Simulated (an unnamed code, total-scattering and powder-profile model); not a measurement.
# Cell from a noisy scan: MgAgCl3

Simulated profile: kinematic lines, pseudo-Voigt shape with a Gaussian part from the instrument and a Lorentzian part 0.9λ/(D cos θ) + 4ε tan θ from the sample; no absorption or asymmetry.

Set-up: Co Kα1+Kα2 X-rays, λ = 1.789 Å (Kα1); 5° to 90° in steps of 0.01°; instrument width H² = U tan²θ + V tan θ + W with U = 0.00325, V = -0.00616, W = 0.00881 deg²; strongest peak 30000 counts, Poisson noise, background 5 % of it at low angle. The phase is pure MgAgCl3. The structure is made up (other elements in a known structure type) and was relaxed with DFT (PBEsol) in that symmetry; it need not be stable. Peaks picked from the smoothed scan:

```tsv
2θ (°)	height	FWHM (°)
21.381	19.5	0.406
30.416	73.9	0.416
37.478	100.0	0.433
43.549	73.8	0.441
48.998	9.3	0.452
54.039	26.0	0.467
63.273	37.4	0.506
67.650	3.7	0.520
71.810	9.2	0.531
75.920	22.8	0.568
79.937	10.4	0.572
84.002	1.4	0.614
87.864	8.8	0.647
```

Picked widths are read at half the prominence, so those of peaks with close neighbours or at the end of the range are artefacts. Each line has a Kα2 partner, which isn't picked apart here.

**Task.** Index the well-separated peaks and refine the cell.

On cubic axes (1/d² = (h² + k² + l²)/a²) the peaks free of neighbours at other d are 21.381° = 100, 30.416° = 110, 37.478° = 111, 43.549° = 200, 48.998° = 210, 54.039° = 211, 63.273° = 220, 67.650° = 221+300, 71.810° = 310, 75.920° = 311, 79.937° = 222, 87.864° = 321. Least squares on the picked positions gives a = 4.8232 Å, r.m.s. 0.0136° in 2θ. The other picked peaks are weak, overlap or lie at the end of the range, and are left out of the fit. Where Kα1 and Kα2 aren't resolved the maximum lies above the Kα1 position, which biases the cell low.

The simulation used a = 4.8259 Å in Pm-3m, with crystallites of 25 nm; 13 lines above 0.2 % of the strongest lie in the range and 13 maxima were picked. The fitted edges miss the true ones by up to 0.0027 Å.

In the true structure no condition holds for general hkl: the lattice is primitive. The space group sets no further condition on zones or rows. Absences alone leave P23, Pm-3, P432, P-43m and Pm-3m; intensities must choose among them.

Cost of the run (unnamed code, cell relaxation, PBEsol, MgAgCl3, 5 atoms, k-mesh 6×6×6, cutoff 420 eV): 3.7 s of wall time on 4 threads of Intel Xeon Platinum 8559C (Emerald Rapids), shared host.

[Logs are printed without paths, hosts, clocks, repeated set-up lines and the standing remarks that a program may print on its own settings, such as how far it seeks lower states.]

[A formula made up here can match a known compound.]
